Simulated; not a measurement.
## Simulated STM of Al(110)-(2x1)-Sn surface alloy

What would an STM show on Al(110)-(2x1)-Sn surface alloy at several biases?

Main program and level: unnamed code; plane-wave DFT, LDA, built-in PAW, in the first sound run; inputs show where later runs differ.

## Step 1: Set-up

The cell holds 10 atoms: 9 Al and 1 Sn. Cell: a = 4.050 Å, b = 5.728 Å, c = 23.316 Å, α = 90.0°, β = 90.0°, γ = 90.0°. Vacuum lies along c.

## Step 2: Relaxing the slab

The structure is relaxed first, because levels and dipoles at a surface follow the positions of the outer atoms.

Input file input.yaml:

```yaml
crystal:
  lattice:
    - [4.05, 0.0, 0.0]
    - [0.0, 5.7275649276, 0.0]
    - [0.0, 0.0, 23.3155649276]
  atoms:
    - { symbol: Al, position: [0.0, 0.0, 0.3645633304] }
    - { symbol: Al, position: [0.0, 0.5, 0.3645633304] }
    - { symbol: Al, position: [0.5, 0.25, 0.4259768641] }
    - { symbol: Al, position: [0.5, 0.75, 0.4259768641] }
    - { symbol: Al, position: [0.0, 0.0, 0.4873903977] }
    - { symbol: Al, position: [0.0, 0.5, 0.4873903977] }
    - { symbol: Al, position: [0.5, 0.25, 0.5488039314] }
    - { symbol: Al, position: [0.5, 0.75, 0.5488039314] }
    - { symbol: Al, position: [0.0, 0.0, 0.6102174651] }
    - { symbol: Sn, position: [0.0, 0.5, 0.6354366696] }
kpoints:
  mp_grid: { grid: [7, 5, 1] }
hamiltonian:
  xc: lda
scf:
  occupations: { method: fermi_dirac, width: 0.1 }
  convergence: { dr2_threshold: 1.0e-08 }
efield:
  axis: 3
  dipole_correction: true
  ramp_position: 0.97
  ramp_width: 0.06
relax:
  f_tol: 0.015
  max_steps: 90
  constraints: [{ sites: [0, 1, 2, 3] }]
output:
  write_potential: true
  write_density: true
  volumetric_format: npy
```

Launch:

```console
dft run input.yaml --threads 2 --pin off --max-ram 3072MiB --backend cpu --events-out ev --progress --plain --runs-dir out
```

Numbers of over 12 decimals in the logs are rounded to 6 here.

Log:

```text
Engine: dft, aarch64-unknown-linux-gnu
Pseudopotentials: kind: paw
Pseudopotential: Al, paw, valence charge 3, recommended cutoff 420 eV (normal), Al.paw
Pseudopotential: Sn, paw, valence charge 14, recommended cutoff 420 eV (normal), Sn.paw
Functional definition: SPW92
  exchange = slater_x
  correlation = pw_c
Crystal: 10 atoms, lattice volume = 540.843 Å³
Basis set: ecut = 420 eV, 10583 PW (Γ)
Bands: 31, of which v1, the nominal top of the filled ones, is band 21 counted from 1 (20 counted from 0)
Symmetry: 4 space group operations
Space group: Pmm2 (ITA 25), of the structure as read, at distance tolerance 8.1e-5 Å
k-points: 12 of 35
Non-local potential: Al, projectors of the file, l = 0: 2, l = 1: 2, l = 2: 1
Non-local potential: Sn, projectors of the file, l = 0: 2, l = 1: 2, l = 2: 2, l = 3: 2
PAW form: soft (Blöchl's): semilocal exchange-correlation on the pseudo side does not see the compensation charge
PAW frozen core: Al, regenerated for the run's functional, and the local potential with it (the file was generated under x = pbe(κ = 0.804, μ = 0.219515), c = pbe(β = 0.066725))
PAW frozen core: Sn, regenerated for the run's functional, and the local potential with it (the file was generated under x = pbe(κ = 0.804, μ = 0.219515), c = pbe(β = 0.066725))
PAW one-centre angular grid: Al, 110 points (default); XC on 64 Gauss nodes
PAW one-centre angular grid: Sn, 590 points (default); XC on 64 Gauss nodes
Initial density: superposition of atomic densities (neutral atoms: chi_scale 0, normalization atom), corrected by the library's trained network
Initial wavefunctions: pseudopotential atomic-orbital guess
Functional: x = slater, c = lda
SCF iter   1: F=—  HF=-10492.181840 eV  |F-HF|=—  |Δ(HF+E_count)|=         —  Δρ=2.46e-3  dr2=4.44e-2  ethr=1.77e-3  p=-0.005 e·Å  D=-1.71e-3 V/Å  ΔV_dip=0.04 eV  dr2_dipole=2.50e-5  V_vac-E_F(+/−)=4.17/4.13 eV  ⟨swp⟩=9.8  Hψ=2253  notcnv=0
efield: sawtooth ramp at fractional position 0.9700 (set: `efield.ramp_position`, or a place that a band, a saddle search or an elastic batch's reference lends), width 0.0600; the density the first Hamiltonian is built on has a dipole p = -0.005 e·Å; the dipole correction subtracts the counter field D = -1.71e-3 V/Å, which shifts the + side's vacuum level by +0.04 eV against the − side's; the planar-averaged density in the ramp window peaks in size at 1.3e-5 e/Å³
preconditioner: auto → LDOS  [metal: Δε(μ)=0.035 eV  Ē_g=6.033 eV  σ=0.100 eV  W_gap=0.09  n_scr=48 (ndim 8)  ℏωp=8.9 eV  f_vac=0.544  D(μ)=5.80/eV (n_scr^D=24)  β→1.0]
SCF iter   2: F=—  HF=-10492.172339 eV  |F-HF|=—  |Δ(HF+E_count)|=   9.50e-3  Δρ=7.06e-4  dr2=5.75e-3  ethr=1.08e-4  p=-0.008 e·Å  D=-2.63e-3 V/Å  ΔV_dip=0.06 eV  dr2_dipole=4.37e-4  V_vac-E_F(+/−)=4.25/4.19 eV  ⟨swp⟩=2.1  Hψ=751  notcnv=0
SCF iter   3: F=—  HF=-10492.171552 eV  |F-HF|=—  |Δ(HF+E_count)|=   7.87e-4  Δρ=3.94e-4  dr2=7.34e-4  ethr=1.40e-5  p=-0.007 e·Å  D=-2.44e-3 V/Å  ΔV_dip=0.06 eV  dr2_dipole=8.12e-6  V_vac-E_F(+/−)=4.25/4.20 eV  ⟨swp⟩=2.0  Hψ=617  notcnv=0
SCF iter   4: F=—  HF=-10492.171242 eV  |F-HF|=—  |Δ(HF+E_count)|=   3.10e-4  Δρ=5.04e-5  dr2=3.73e-5  ethr=1.79e-6  p=-0.008 e·Å  D=-2.53e-3 V/Å  ΔV_dip=0.06 eV  dr2_dipole=5.45e-8  V_vac-E_F(+/−)=4.26/4.20 eV  ⟨swp⟩=2.0  Hψ=619  notcnv=0
SCF iter   5: F=—  HF=-10492.171238 eV  |F-HF|=—  |Δ(HF+E_count)|=   3.55e-6  Δρ=1.48e-5  dr2=2.63e-6  ethr=9.09e-8  p=-0.008 e·Å  D=-2.54e-3 V/Å  ΔV_dip=0.06 eV  dr2_dipole=7.49e-9  V_vac-E_F(+/−)=4.26/4.20 eV  ⟨swp⟩=2.3  Hψ=617  notcnv=0
SCF iter   6: F=—  HF=-10492.171247 eV  |F-HF|=—  |Δ(HF+E_count)|=   8.76e-6  Δρ=3.30e-6  dr2=1.62e-7  ethr=6.41e-9  p=-0.008 e·Å  D=-2.51e-3 V/Å  ΔV_dip=0.06 eV  dr2_dipole=7.26e-9  V_vac-E_F(+/−)=4.26/4.20 eV  ⟨swp⟩=2.5  Hψ=656  notcnv=0
SCF iter   7: F=-10492.171247 eV  HF=-10492.171247 eV  |F-HF|=1.61e-9  |Δ(HF+E_count)|=   9.96e-8  Δρ=5.67e-7  dr2=7.35e-9  ethr=2.44e-11  p=-0.007 e·Å  D=-2.50e-3 V/Å  ΔV_dip=0.06 eV  dr2_dipole=1.61e-9  V_vac-E_F(+/−)=4.25/4.20 eV  ⟨swp⟩=8.9  Hψ=2907  notcnv=0
SCF 1 converged in 7 iterations: F = -10492.171247 eV  dr2 = 7.35e-9
  greatest PAW one-centre occupation: 0.992 electrons in one spin orbital (limit 2), on the Sn atom at site 9 (counted from 0), in its partial waves of l = 2
relax step   1: F+E_penalty+E_count = -10492.17124695 eV  Δ(F+E_penalty+E_count) = +0.000e0 eV  max|allowed force component| = 5.874e-1 eV/Å  Δτ_max = 0.0000 Å  (7 SCF iters, accepted)
Initial density: handed on by an earlier stage of this run
Initial wavefunctions: those handed on with the density
iter 1 solved again at ethr=1.50e-4 eV; its pass at ethr=3.10e-3 eV (dr2=6.14e-2 eV) is discarded
SCF iter   1: F=—  HF=-10492.326603 eV  |F-HF|=—  |Δ(HF+E_count)|=         —  Δρ=1.84e-3  dr2=6.65e-2  ethr=1.50e-4  p=-0.007 e·Å  D=-2.50e-3 V/Å  ΔV_dip=0.06 eV  dr2_dipole=1.07e-3  V_vac-E_F(+/−)=4.28/4.22 eV  ⟨swp⟩=1.5  Hψ=1890  notcnv=0
efield: sawtooth ramp at fractional position 0.9700 (set: `efield.ramp_position`, or a place that a band, a saddle search or an elastic batch's reference lends), width 0.0600; the density the first Hamiltonian is built on has a dipole p = -0.007 e·Å; the dipole correction subtracts the counter field D = -2.50e-3 V/Å, which shifts the + side's vacuum level by +0.06 eV against the − side's; the planar-averaged density in the ramp window peaks in size at 8.1e-8 e/Å³
preconditioner: auto → LDOS  [metal: Δε(μ)=0.035 eV  Ē_g=6.128 eV  σ=0.100 eV  W_gap=0.09  n_scr=48 (ndim 8)  ℏωp=8.9 eV  f_vac=0.552  D(μ)=5.72/eV (n_scr^D=24)  β→1.0]
SCF iter   2: F=—  HF=-10492.316057 eV  |F-HF|=—  |Δ(HF+E_count)|=   1.05e-2  Δρ=5.72e-4  dr2=3.24e-3  ethr=1.50e-4  p=-0.007 e·Å  D=-2.50e-3 V/Å  ΔV_dip=0.06 eV  dr2_dipole=2.68e-4  V_vac-E_F(+/−)=4.24/4.18 eV  ⟨swp⟩=2.5  Hψ=516  notcnv=0
SCF iter   3: F=—  HF=-10492.316079 eV  |F-HF|=—  |Δ(HF+E_count)|=   2.23e-5  Δρ=1.68e-4  dr2=6.59e-4  ethr=7.91e-6  p=-0.007 e·Å  D=-2.49e-3 V/Å  ΔV_dip=0.06 eV  dr2_dipole=1.87e-7  V_vac-E_F(+/−)=4.24/4.18 eV  ⟨swp⟩=2.2  Hψ=599  notcnv=0
SCF iter   4: F=—  HF=-10492.316007 eV  |F-HF|=—  |Δ(HF+E_count)|=   7.26e-5  Δρ=6.54e-5  dr2=9.11e-5  ethr=1.61e-6  p=-0.007 e·Å  D=-2.27e-3 V/Å  ΔV_dip=0.05 eV  dr2_dipole=8.67e-6  V_vac-E_F(+/−)=4.23/4.18 eV  ⟨swp⟩=2.4  Hψ=610  notcnv=0
SCF iter   5: F=—  HF=-10492.315998 eV  |F-HF|=—  |Δ(HF+E_count)|=   8.74e-6  Δρ=1.67e-5  dr2=7.12e-6  ethr=2.22e-7  p=-0.007 e·Å  D=-2.26e-3 V/Å  ΔV_dip=0.05 eV  dr2_dipole=2.63e-7  V_vac-E_F(+/−)=4.23/4.18 eV  ⟨swp⟩=2.3  Hψ=649  notcnv=0
[...]
SCF iter   5: F=—  HF=-10492.376879 eV  |F-HF|=—  |Δ(HF+E_count)|=   5.78e-6  Δρ=1.28e-5  dr2=1.70e-6  ethr=3.25e-8  p=-0.005 e·Å  D=-1.83e-3 V/Å  ΔV_dip=0.04 eV  dr2_dipole=1.40e-8  V_vac-E_F(+/−)=4.22/4.17 eV  ⟨swp⟩=2.9  Hψ=784  notcnv=0  defer=1
SCF iter   6: F=—  HF=-10492.376893 eV  |F-HF|=—  |Δ(HF+E_count)|=   1.47e-5  Δρ=4.25e-6  dr2=1.75e-7  ethr=4.13e-9  p=-0.005 e·Å  D=-1.82e-3 V/Å  ΔV_dip=0.04 eV  dr2_dipole=3.22e-9  V_vac-E_F(+/−)=4.22/4.17 eV  ⟨swp⟩=2.1  Hψ=612  notcnv=0  defer=1
SCF iter   7: F=—  HF=-10492.376893 eV  |F-HF|=—  |Δ(HF+E_count)|=   5.68e-8  Δρ=1.07e-6  dr2=1.31e-8  ethr=4.28e-10  p=-0.005 e·Å  D=-1.81e-3 V/Å  ΔV_dip=0.04 eV  dr2_dipole=8.74e-11  V_vac-E_F(+/−)=4.22/4.17 eV  ⟨swp⟩=2.2  Hψ=612  notcnv=0  defer=1
SCF iter   8: F=-10492.376894 eV  HF=-10492.376894 eV  |F-HF|=1.11e-9  |Δ(HF+E_count)|=   1.81e-8  Δρ=3.13e-7  dr2=8.92e-10  ethr=2.44e-11  p=-0.005 e·Å  D=-1.81e-3 V/Å  ΔV_dip=0.04 eV  dr2_dipole=3.76e-13  V_vac-E_F(+/−)=4.22/4.17 eV  ⟨swp⟩=10.3  Hψ=2525  notcnv=0
SCF 3 converged in 8 iterations: F = -10492.376894 eV  dr2 = 8.92e-10
relax step   3: F+E_penalty+E_count = -10492.37689351 eV  Δ(F+E_penalty+E_count) = -6.088e-2 eV  max|allowed force component| = 9.215e-2 eV/Å  Δτ_max = 0.1971 Å  (8 SCF iters, accepted)
[...]
relax step   4: F+E_penalty+E_count = -10492.38905588 eV  Δ(F+E_penalty+E_count) = -1.216e-2 eV  max|allowed force component| = 5.716e-2 eV/Å  Δτ_max = 0.1101 Å  (7 SCF iters, accepted)
SCF iter   1: F=—  HF=-10492.390177 eV  |F-HF|=—  |Δ(HF+E_count)|=         —  Δρ=2.38e-4  dr2=2.78e-3  ethr=4.15e-5  p=-0.003 e·Å  D=-1.04e-3 V/Å  ΔV_dip=0.02 eV  dr2_dipole=4.25e-4  V_vac-E_F(+/−)=4.19/4.17 eV  ⟨swp⟩=2.0  Hψ=868  notcnv=0  defer=1
efield: sawtooth ramp at fractional position 0.9700 (set: `efield.ramp_position`, or a place that a band, a saddle search or an elastic batch's reference lends), width 0.0600; the density the first Hamiltonian is built on has a dipole p = -0.003 e·Å; the dipole correction subtracts the counter field D = -1.04e-3 V/Å, which shifts the + side's vacuum level by +0.02 eV against the − side's; the planar-averaged density in the ramp window peaks in size at 1.9e-7 e/Å³
preconditioner: auto → LDOS  [metal: Δε(μ)=0.007 eV  Ē_g=6.249 eV  σ=0.100 eV  W_gap=0.02  n_scr=48 (ndim 8)  ℏωp=8.9 eV  f_vac=0.561  D(μ)=4.81/eV (n_scr^D=18)  β→1.0]
SCF iter   2: F=—  HF=-10492.389858 eV  |F-HF|=—  |Δ(HF+E_count)|=   3.19e-4  Δρ=1.05e-4  dr2=1.64e-4  ethr=6.79e-6  p=-0.004 e·Å  D=-1.24e-3 V/Å  ΔV_dip=0.03 eV  dr2_dipole=3.83e-6  V_vac-E_F(+/−)=4.20/4.17 eV  ⟨swp⟩=1.9  Hψ=560  notcnv=0  defer=1
SCF iter   3: F=—  HF=-10492.389854 eV  |F-HF|=—  |Δ(HF+E_count)|=   4.49e-6  Δρ=2.27e-5  dr2=1.66e-5  ethr=4.01e-7  p=-0.004 e·Å  D=-1.25e-3 V/Å  ΔV_dip=0.03 eV  dr2_dipole=1.14e-6  V_vac-E_F(+/−)=4.20/4.17 eV  ⟨swp⟩=2.0  Hψ=552  notcnv=0  defer=1
SCF iter   4: F=—  HF=-10492.389848 eV  |F-HF|=—  |Δ(HF+E_count)|=   5.26e-6  Δρ=5.01e-6  dr2=8.46e-7  ethr=4.04e-8  p=-0.004 e·Å  D=-1.24e-3 V/Å  ΔV_dip=0.03 eV  dr2_dipole=5.16e-8  V_vac-E_F(+/−)=4.20/4.17 eV  ⟨swp⟩=1.8  Hψ=493  notcnv=0  defer=1
SCF iter   5: F=—  HF=-10492.389862 eV  |F-HF|=—  |Δ(HF+E_count)|=   1.34e-5  Δρ=8.28e-7  dr2=1.05e-8  ethr=2.06e-9  p=-0.004 e·Å  D=-1.24e-3 V/Å  ΔV_dip=0.03 eV  dr2_dipole=1.51e-9  V_vac-E_F(+/−)=4.20/4.17 eV  ⟨swp⟩=2.4  Hψ=540  notcnv=0  defer=1
SCF iter   6: F=-10492.389862 eV  HF=-10492.389862 eV  |F-HF|=8.89e-10  |Δ(HF+E_count)|=   1.42e-8  Δρ=1.67e-7  dr2=3.19e-10  ethr=2.44e-11  p=-0.004 e·Å  D=-1.23e-3 V/Å  ΔV_dip=0.03 eV  dr2_dipole=1.08e-12  V_vac-E_F(+/−)=4.20/4.17 eV  ⟨swp⟩=10.0  Hψ=2539  notcnv=0
SCF 5 converged in 6 iterations: F = -10492.389862 eV  dr2 = 3.19e-10
relax step   5: F+E_penalty+E_count = -10492.38986163 eV  Δ(F+E_penalty+E_count) = -8.057e-4 eV  max|allowed force component| = 9.873e-3 eV/Å  Δτ_max = 0.0142 Å  (6 SCF iters, accepted)
NSCF: frozen V_eff on 12 k-points
the band table was solved once a step of the walk had ended and its energy, with any forces and stress, was formed, with the checks that follow a solve (2243 applications of the Hamiltonian). They found nothing against the state; the energy, forces and stress were not computed again (output.eigenvalues in the input reference)
WARN: The output density's exchange-correlation potential varies sharply where the density is thin. Do not read a vacuum level from v_tot or v_xc, or from such a field of the output density. On a cell that repeats whose density bears no net charge and no dipole along the vacuum's axis use v_es (v_loc + v_h of the components); under efield.dipole_correction with no amplitude use v_es + v_field, which holds any externa [...]
SCF converged after 6 iterations
Free energy (F): -10492.389862 eV
Harris-Foulkes:  -10492.389862 eV  (|F-HF|=8.89e-10)
Internal energy: -10492.230768 eV  (E = F + TS)
E sigma→0 (E₀):  -10492.310315 eV
Entropy (-TS):   -0.159093 eV (-15.909 meV/atom)
Fermi energy:    -0.097446 eV
Dipole field:    D = -0.001233 V/Å  (p = -0.003684 e·Å, saw-weighted, corrected)
Work function:   Φ+ = 4.1958 eV   Φ− = 4.1670 eV
Levels:          The Fermi level and band energies are counted from a zero that moves with the ramp; work functions are not
--- Per-component energies (eV) ---
  E_band       = -350.146471
  E_kinetic    = 386.076304
  E_local      = -12868.666604  (includes V_loc(G=0)·N_el)
  E_nonlocal   = 72.432709
  E_hartree    = 6402.408006
  E_xc         = -727.829103
  E_vxc        = -355.327035  (∫ρ·V_xc dr)
  E_paw        = -7983.084504  (= ΣΔE_a)
  E_vpaw       = -389.500168  (= ΣTr[D̂ρ^β])
  E_aug_tail   = -0.000036  (compensation charges beyond the density's cutoff)
  E_efield     = 0.000002  (sawtooth field / dipole correction)
  E_vefield    = 0.022979  (∫n·V_field dr)
  E_ewald      = 4225.506109
  E_core_change = 0.926347  (= ΣΔE_core)
  E_smearing   = -0.159093  (= −TS)
  E_closure    = 0.000000  (closes the sum)
  Σ components = -10492.389862   (vs F -10492.389862, Δ=0.00e0)
--- Forces (eV/Å), atoms counted from 1 ---
  atom   1  Al     0.00000000     0.00000000     0.14874004
  atom   2  Al     0.00000000     0.00000000     0.35384965
  atom   3  Al     0.00000000     0.00951854    -0.25311445
  atom   4  Al     0.00000000    -0.00951854    -0.25311445
  atom   5  Al     0.00000000     0.00000000     0.00271574
  atom   6  Al     0.00000000     0.00000000     0.00078514
  atom   7  Al     0.00000000     0.00987268     0.00216950
  atom   8  Al     0.00000000    -0.00987268     0.00216950
  atom   9  Al     0.00000000     0.00000000     0.00003552
  atom  10  Sn     0.00000000     0.00000000    -0.00404562
  max |Σ_I F_I| component: 1.91e-4 eV/Å
--- Band table (eV; the first three rows and the last of 12) ---
  k-point 0: bands = [... 17 lower, -1.1653, -1.0925, 0.1376, 0.5930, 1.0557, 1.2566, 1.4274, 1.4439, ... 6 higher]
  k-point 1: bands = [... 17 lower, -0.9237, -0.7362, -0.3285, -0.1069, 0.7243, 1.3682, 1.4384, 1.5948, ... 6 higher]
  k-point 2: bands = [... 17 lower, -0.6561, -0.4176, -0.3793, 0.1942, 0.3100, 0.4184, 0.6960, 1.1464, ... 6 higher]
  k-point 11: bands = [... 17 lower, -1.9339, -1.1064, -0.7672, 0.4155, 0.5939, 0.7217, 1.0115, 1.4688, ... 6 higher]
--- Relaxed structure (5 steps of the walk, 5 accepted, 0 SCFs on fresh bases) ---
  F+E_penalty+E_count = -10492.38986163 eV   max|allowed force component| = 9.873e-3 eV/Å
  atoms:
    - { symbol: Al, position: [0.0, 0.0, 0.364563] }
    - { symbol: Al, position: [0.0, 0.5, 0.364563] }
    - { symbol: Al, position: [0.500000, 0.25, 0.425977] }
    - { symbol: Al, position: [0.500000, 0.75, 0.425977] }
    - { symbol: Al, position: [0.0, 0.0, 0.481705] }
    - { symbol: Al, position: [0.0, 0.5, 0.485835] }
    - { symbol: Al, position: [0.500000, 0.245622, 0.543783] }
    - { symbol: Al, position: [0.500000, 0.754378, 0.543783] }
    - { symbol: Al, position: [0.0, 0.0, 0.598192] }
    - { symbol: Sn, position: [0.0, 0.5, 0.614018] }
```

Elapsed: 82 s, on 2 threads of Arm Neoverse N1, shared host; peak memory 0.62 GiB; 2.7 min of CPU time.

Relaxation path:

```
step  energy less that of the first step (eV)  largest force component (eV/Å)
   1                                   0.0000                          0.5874
   2                                  -0.1448                          0.3824
   3                                  -0.2056                          0.0921
   4                                  -0.2178                          0.0572
   5                                  -0.2186                          0.0099
```

Forces are held to the 4 operations that the run works with; a distortion that breaks them can't arise in this run.

The atoms that moved most (Å):

```csv
atom,dx,dy,dz,length
Sn10,0.000,0.000,-0.499,0.499
Al9,0.000,0.000,-0.280,0.280
Al5,0.000,0.000,-0.133,0.133
Al8,0.000,0.025,-0.117,0.120
Al7,0.000,-0.025,-0.117,0.120
Al6,0.000,0.000,-0.036,0.036
```

Numbers from this step:

* energy at zero smearing: -10492.3103 eV
* work function, upper face: 4.196 eV
* work function, lower face: 4.167 eV
* dipole along the normal: -0.003684 e·Å
* step between the vacuum levels: 0.02874 eV

The relaxation took 5 steps and lowered the energy by 0.22 eV; the largest force on the free atoms ends at 0.0099 eV/Å.

The work function of the upper face is 4.20 eV.

(Part 1 of 3 ends here.)

[Logs are printed without paths, hosts, clocks, repeated set-up lines and the standing remarks that a program may print on its own settings, such as how far it seeks lower states.]

[Hosts, paths, dates, database ids (printed as entryN), source tags and the programs' standing remarks are cut or masked in the printed files.]
